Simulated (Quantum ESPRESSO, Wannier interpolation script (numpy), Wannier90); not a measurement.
# 1T ReF2 monolayer: anomalous Hall and Nernst conductivities from Wannier functions, part 2 of 3

How large a transverse current does the Berry curvature of 1T ReF2 monolayer drive, and how does it follow the filling?

Quantum ESPRESSO and Wannier90; PBE with U = 0.75 eV on Re, plane waves, spinors with spin–orbit coupling; Wannier interpolation.

So far. Step 3 (Relaxation): Over 4 geometries the lattice constant goes from 2.731 to 2.723 Å and the thickness between the outer atoms from 3.27 to 3.26 Å; the total force ends at 0.011 eV/Å. Step 4 (SCF on spinors): The largest moment ends at 0.39 μB, far under the largest typed one.

## Step 8: Wannier90

Level of this step: PBE+U plane-wave DFT on spinors with spin-orbit coupling, PseudoDojo norm-conserving fully relativistic potentials; Wannier functions (Wannier90).

Wannier90 first disentangles the subspace, then fixes the gauge.

w.win

```
num_wann = 28
num_bands = 94
exclude_bands = 1-8
dis_win_max = 30.01
dis_froz_max = 3.89
dis_num_iter = 200
dis_conv_tol = 1e-7
dis_mix_ratio = 0.8
num_iter = 200
conv_tol = 1e-6
conv_window = 4
num_print_cycles = 50
guiding_centres = true
spinors = true
spn_formatted = true
write_u_matrices = true
begin projections
f=0.000000,0.000000,0.500000:s;d
f=0.333333,0.666667,0.605894:s;p
f=0.666667,0.333333,0.394106:s;p
end projections
begin unit_cell_cart
ang
 2.72340782 0.00000000 0.00000000
 -1.36170391 2.35854035 0.00000000
 0.00000000 0.00000000 15.40000000
end unit_cell_cart
begin atoms_frac
Re 0.00000000 0.00000000 0.50000000
F 0.33333333 0.66666667 0.60589423
F 0.66666667 0.33333333 0.39410577
end atoms_frac
mp_grid = 6 6 1
begin kpoints
 0.0000000000 0.0000000000 0.0000000000
 0.0000000000 0.1666666667 0.0000000000
 0.0000000000 0.3333333333 0.0000000000
 ... (the rest of the uniform mesh)
end kpoints
```

Run with:

```sh
OMP_NUM_THREADS=1 mpirun -n 4 wannier90.x w > wannier90.out
```

The log of the run:

```text
[excerpt: banners, tables of k-points and intermediate centres left out]
                                    SYSTEM
                                    ------
                              Lattice Vectors (Ang)
                    a_1     2.723408   0.000000   0.000000
                    a_2    -1.361704   2.358540   0.000000
                    a_3     0.000000   0.000000  15.400000
                   Unit Cell Volume:      98.91832  (Ang^3)
                        Reciprocal-Space Vectors (Ang^-1)
                    b_1     2.307104   1.332007  -0.000000
                    b_2     0.000000   2.664014   0.000000
                    b_3     0.000000  -0.000000   0.407999
 *----------------------------------------------------------------------------*
 |   Site       Fractional Coordinate          Cartesian Coordinate (Ang)     |
 +----------------------------------------------------------------------------+
 | re   1   0.00000   0.00000   0.50000   |    0.00000   0.00000   7.70000    |
 | f    1   0.33333   0.66667   0.60589   |   -0.00000   1.57236   9.33077    |
 | f    2   0.66667   0.33333   0.39411   |    1.36170   0.78618   6.06923    |
 *----------------------------------------------------------------------------*
                                ------------
                                K-POINT GRID
                                ------------
             Grid size =  6 x  6 x  1      Total points =   36
 *---------------------------------- MAIN ------------------------------------*
 |  Number of Wannier Functions               :                28             |
 |  Number of Objective Wannier Functions     :                28             |
[... cut ...]
[... further iterations ...]
    100    -0.760E-02     0.0650570122       23.1733086082       4.67  <-- CONV
    150    -0.432E-02     0.0713957972       22.0902315798       5.17  <-- CONV
    200    -0.822E-03     0.0317815284       21.9529127566       5.67  <-- CONV
 Final State
  WF centre and spread    1  (  1.351378, -0.813757,  7.653241 )     1.97945178
  WF centre and spread    2  ( -1.349868,  0.813185, -7.653242 )     1.97942618
  WF centre and spread    3  (  0.000005, -0.000019, -7.699946 )     1.09198910
  WF centre and spread    4  ( -0.000005,  0.000020,  7.699946 )     1.10225656
  WF centre and spread    5  ( -0.000289, -0.000110, -7.699892 )     1.02259029
  WF centre and spread    6  (  0.000283,  0.000124,  7.699942 )     1.04299103
  WF centre and spread    7  ( -0.000030,  0.000068, -7.699990 )     1.02238803
  WF centre and spread    8  (  0.000015, -0.000061,  7.699942 )     1.04280104
  WF centre and spread    9  ( -0.161342, -0.044210, -7.697742 )     1.34915808
  WF centre and spread   10  (  0.160195,  0.044561,  7.697748 )     1.35043037
  WF centre and spread   11  ( -0.122982, -0.015479,  7.699044 )     1.30370618
  WF centre and spread   12  (  0.122730,  0.015658, -7.699051 )     1.30719428
  WF centre and spread   13  ( -0.104450,  1.769873, -5.897780 )     0.38835038
  WF centre and spread   14  ( -0.113475,  1.775168, -5.912167 )     0.39238983
  WF centre and spread   15  ( -0.077869,  1.624166, -6.337472 )     0.38469991
  WF centre and spread   16  ( -0.074007,  1.611570, -6.337594 )     0.39260630
  WF centre and spread   17  (  0.251800,  1.592189, -6.083460 )     0.42221304
  WF centre and spread   18  (  0.260790,  1.594829, -6.076825 )     0.41548122
  WF centre and spread   19  ( -0.067823,  1.302382, -6.006911 )     0.39051898
  WF centre and spread   20  ( -0.071822,  1.307222, -5.997580 )     0.39309609
  WF centre and spread   21  (  1.468904,  0.590246,  5.898993 )     0.38900478
  WF centre and spread   22  (  1.472676,  0.581984,  5.911056 )     0.39194451
  WF centre and spread   23  (  1.440024,  0.734779,  6.336436 )     0.38576068
  WF centre and spread   24  (  1.435861,  0.746720,  6.338342 )     0.39169247
  WF centre and spread   25  (  1.106098,  0.765091,  6.082290 )     0.41894922
  WF centre and spread   26  (  1.103720,  0.764881,  6.078229 )     0.41802207
  WF centre and spread   27  (  1.430180,  1.055459,  6.007913 )     0.39155097
  WF centre and spread   28  (  1.433023,  1.051762,  5.996527 )     0.39224940
  Sum of centres and spreads ( 10.893722, 18.868302, -0.000003 )    21.95291275
         Spreads (Ang^2)       Omega I      =    17.984559337
        ================       Omega D      =     0.167525858
                               Omega OD     =     3.800827562
    Final Spread (Ang^2)       Omega Total  =    21.952912757
 Writing checkpoint file w.chk... done
 *---------------------------------------------------------------------------*
 |                               PLOTTING                                    |
 *---------------------------------------------------------------------------*
 *===========================================================================*
 *===========================================================================*
 All done: wannier90 exiting
```

This step gave:

* gauge-invariant spread: 17.98 Å²
* diagonal spread: 0.1675 Å²
* off-diagonal spread: 3.801 Å²
* total spread: 21.95 Å²

## Step 9: Check of the interpolation

Before any sum the model is held against the path.

w.win

```
(the same file with)
geninterp = true
```

Run with:

```sh
OMP_NUM_THREADS=1 postw90.x w > geninterp.out
```

The log of the run:

```text
[excerpt: banners, tables of k-points and intermediate centres left out]
                                    SYSTEM
                                    ------
                              Lattice Vectors (Ang)
                    a_1     2.723408   0.000000   0.000000
                    a_2    -1.361704   2.358540   0.000000
                    a_3     0.000000   0.000000  15.400000
                   Unit Cell Volume:      98.91832  (Ang^3)
                        Reciprocal-Space Vectors (Ang^-1)
                    b_1     2.307104   1.332007  -0.000000
                    b_2     0.000000   2.664014   0.000000
                    b_3     0.000000  -0.000000   0.407999
 *----------------------------------------------------------------------------*
 |   Site       Fractional Coordinate          Cartesian Coordinate (Ang)     |
 +----------------------------------------------------------------------------+
 | re   1   0.00000   0.00000   0.50000   |    0.00000   0.00000   7.70000    |
 | f    1   0.33333   0.66667   0.60589   |   -0.00000   1.57236   9.33077    |
 | f    2   0.66667   0.33333   0.39411   |    1.36170   0.78618   6.06923    |
 *----------------------------------------------------------------------------*
 *-------------------------------- POSTW90 -----------------------------------*
 |  Number of Wannier Functions               :                28             |
 |  Number of electrons per state             :                 1             |
 |  Scissor shift applied to conduction bands :             0.000             |
 |  Number of valence bands                   :       not defined             |
 |  Fermi energy (eV)                         :             0.000             |
 |  Output verbosity (1=low, 5=high)          :                 1             |
[... cut ...]
 *----------------------------------------------------------------------------*
 *----------------------------------------------------------------------------*
 *------------------------Generic Band Interpolation--------------------------*
 |  Compute Properties at given k-points      :                 T             |
 |  Calculate band gradients                  :                 F             |
 |  Write data into a single file             :                 T             |
 *----------------------------------------------------------------------------*
 *---------------------------------- K-MESH ----------------------------------*
 +----------------------------------------------------------------------------+
 |                    Distance to Nearest-Neighbour Shells                    |
 |                    ------------------------------------                    |
 |          Shell             Distance (Ang^-1)          Multiplicity         |
 |          -----             -----------------          ------------         |
 +----------------------------------------------------------------------------+
 | The b-vectors are chosen automatically                                     |
 | The following shells are used:                       1,  2                 |
 +----------------------------------------------------------------------------+
 |                        Shell   # Nearest-Neighbours                        |
 |                        -----   --------------------                        |
 |                          1               2                                 |
 |                          2               6                                 |
 +----------------------------------------------------------------------------+
 | Completeness relation is fully satisfied [Eq. (B1), PRB 56, 12847 (1997)]  |
 +----------------------------------------------------------------------------+
 |                  b_k Vectors (Ang^-1) and Weights (Ang^2)                  |
 |                  ----------------------------------------                  |
 |            No.         b_k(x)      b_k(y)      b_k(z)        w_b           |
 |            ---        --------------------------------     --------        |
 +----------------------------------------------------------------------------+
 |                           b_k Directions (Ang^-1)                          |
 |                           -----------------------                          |
 |            No.           x           y           z                         |
 |            ---        --------------------------------                     |
 +----------------------------------------------------------------------------+
 Reading restart information from file w.chk :
 written on   at 00:38:33 ... done
 *---------------------------------------------------------------------------*
 |                      Generic Band Interpolation routines                  |
 *---------------------------------------------------------------------------*
 |                                All done.                                  |
 *---------------------------------------------------------------------------*
 *===========================================================================*
 *===========================================================================*
 All done: postw90 exiting
```

Wannier model against the run's bands. The electronic bands at the labelled points (eV, zero at the Fermi level; # counts the bands kept):

```tsv
point	#10	#11	#12	#13	#14	#15	#16	#17
Γ	-4.52	-2.46	-2.22	-1.75	-1.51	0.16	0.33	0.96
halfway	-4.15	-2.29	-2.11	-0.41	-0.13	0.05	0.62	0.95
M	-5.01	-0.49	0.12	0.66	1.03	1.38	1.40	3.17
halfway	-3.96	-0.54	-0.21	0.14	0.42	0.87	1.03	1.39
K	-2.10	-2.07	-1.87	-0.15	0.23	0.51	1.00	1.13
halfway	-3.35	-3.20	-3.07	-0.23	0.33	0.69	0.96	1.18
Γ	-4.52	-2.46	-2.22	-1.75	-1.51	0.16	0.33	0.96
```

The same for DFT:

```tsv
point	#10	#11	#12	#13	#14	#15	#16	#17
Γ	-4.52	-2.46	-2.22	-1.75	-1.51	0.16	0.33	0.96
M	-5.01	-0.49	0.12	0.66	1.03	1.38	1.40	3.02
K	-2.10	-2.07	-1.87	-0.15	0.23	0.51	1.00	1.13
Γ	-4.52	-2.46	-2.22	-1.75	-1.51	0.16	0.33	0.96
```

Numbers from this step:

* miss along the path near the Fermi energy, r.m.s.: 0.0093 eV
* miss along the path near the Fermi energy, largest: 0.0255 eV

## Step 10: Hall conductivity by postw90

postw90 sums the same curvature point by point at zero temperature, here on a coarse mesh as a check of size and sign.

w.win

```
(the same file with)
berry = true
berry_task = ahc
berry_kmesh = 66 66 1
fermi_energy_min = -0.1064
fermi_energy_max = 1.8936
fermi_energy_step = 0.1
```

Run with:

```sh
OMP_NUM_THREADS=1 mpirun -n 4 postw90.x w > ahc.out
```

The log of the run:

```text
[excerpt: banners, tables of k-points and intermediate centres left out]
                                    SYSTEM
                                    ------
                              Lattice Vectors (Ang)
                    a_1     2.723408   0.000000   0.000000
                    a_2    -1.361704   2.358540   0.000000
                    a_3     0.000000   0.000000  15.400000
                   Unit Cell Volume:      98.91832  (Ang^3)
                        Reciprocal-Space Vectors (Ang^-1)
                    b_1     2.307104   1.332007  -0.000000
                    b_2     0.000000   2.664014   0.000000
                    b_3     0.000000  -0.000000   0.407999
 *----------------------------------------------------------------------------*
 |   Site       Fractional Coordinate          Cartesian Coordinate (Ang)     |
 +----------------------------------------------------------------------------+
 | re   1   0.00000   0.00000   0.50000   |    0.00000   0.00000   7.70000    |
 | f    1   0.33333   0.66667   0.60589   |   -0.00000   1.57236   9.33077    |
 | f    2   0.66667   0.33333   0.39411   |    1.36170   0.78618   6.06923    |
 *----------------------------------------------------------------------------*
 *-------------------------------- POSTW90 -----------------------------------*
 |  Number of Wannier Functions               :                28             |
 |  Number of electrons per state             :                 1             |
 |  Scissor shift applied to conduction bands :             0.000             |
 |  Number of valence bands                   :       not defined             |
 |  Fermi energy     :      21 steps from   -0.106 to    1.894 eV             |
 |  Output verbosity (1=low, 5=high)          :                 1             |
[... cut ...]
 ==========    29.2324     4.2833   386.0291
 Fermi energy (ev):    0.8936
  Points triggering refinement:    0( 0.00%)
 AHC (S/cm)       x          y          z
 ==========    29.1379     7.3563   122.6192
 Fermi energy (ev):    0.9936
  Points triggering refinement:    0( 0.00%)
 AHC (S/cm)       x          y          z
 ==========    11.7555     0.7596  -229.3337
 Fermi energy (ev):    1.0936
  Points triggering refinement:    0( 0.00%)
 AHC (S/cm)       x          y          z
 ==========    -3.7049   -12.3727  -446.7880
 Fermi energy (ev):    1.1936
  Points triggering refinement:    0( 0.00%)
 AHC (S/cm)       x          y          z
 ==========   -35.8965   -16.8735  -453.5968
 Fermi energy (ev):    1.2936
  Points triggering refinement:    0( 0.00%)
 AHC (S/cm)       x          y          z
 ==========   -65.6619   -27.9973  -223.8086
 Fermi energy (ev):    1.3936
  Points triggering refinement:    0( 0.00%)
 AHC (S/cm)       x          y          z
 ==========   -48.7569   -22.2162  -142.8679
 Fermi energy (ev):    1.4936
  Points triggering refinement:   20( 0.46%)
 AHC (S/cm)       x          y          z
 ==========     0.8522     0.3797   -20.5301
 Fermi energy (ev):    1.5936
  Points triggering refinement:  127( 2.92%)
 AHC (S/cm)       x          y          z
 ==========    27.9053    21.3813   554.7177
 Fermi energy (ev):    1.6936
  Points triggering refinement:   12( 0.28%)
 AHC (S/cm)       x          y          z
 ==========    -9.5976     1.7447   466.4796
 Fermi energy (ev):    1.7936
  Points triggering refinement:    0( 0.00%)
 AHC (S/cm)       x          y          z
 ==========   -15.8993    -4.9230   496.2009
 Fermi energy (ev):    1.8936
  Points triggering refinement:   21( 0.48%)
 AHC (S/cm)       x          y          z
 ==========   -17.8270   -15.7661   288.3020
 *===========================================================================*
 *===========================================================================*
 All done: postw90 exiting
```

T = 0 K, mesh [66, 66, 1]. The anomalous Hall conductivity, xy by shift of the Fermi energy, zero at the Fermi energy typed for the model:

```tsv
shift of the Fermi energy (eV)	anomalous Hall conductivity, xy (e²/h)
-1.000	0.65
-0.900	0.593
-0.800	0.918
-0.700	0.989
-0.600	1.19
-0.500	1.48
-0.400	1.52
-0.300	1.58
-0.200	1.83
-0.100	1.53
0.000	0.487
0.100	-0.912
0.200	-1.78
0.300	-1.80
0.400	-0.89
0.500	-0.568
0.600	-0.081
0.700	2.21
0.800	1.85
0.900	1.97
1.000	1.15
```

The scan is centred on the Fermi energy typed for the model. At zero temperature and on this coarse mesh it is a rough check: at zero shift it gives 0.487 against -0.131 from the script's dense sum, whose Fermi energy is moved by +41 meV, the other sign, so this small value isn't confirmed.

[end of part 2 of 3]

[Logs and program files are shortened in this print: banners, set-up blocks, solver, clock and traceback lines can be left out without a mark of their own.]

[Logs are printed without paths, hosts, clocks, repeated set-up lines and the standing remarks that a program may print on its own settings, such as how far it seeks lower states.]

[Hosts, paths, dates, database ids (printed as entryN), source tags and the programs' standing remarks are cut or masked in the printed files.]

[Where a cell is said to come from a database of computed structures, the database is the Materials Project.]

[Lattice constants of own cells that a recipe calls measured were typed without a cited source.]

[This study's Quantum ESPRESSO runs used version 7.5.]
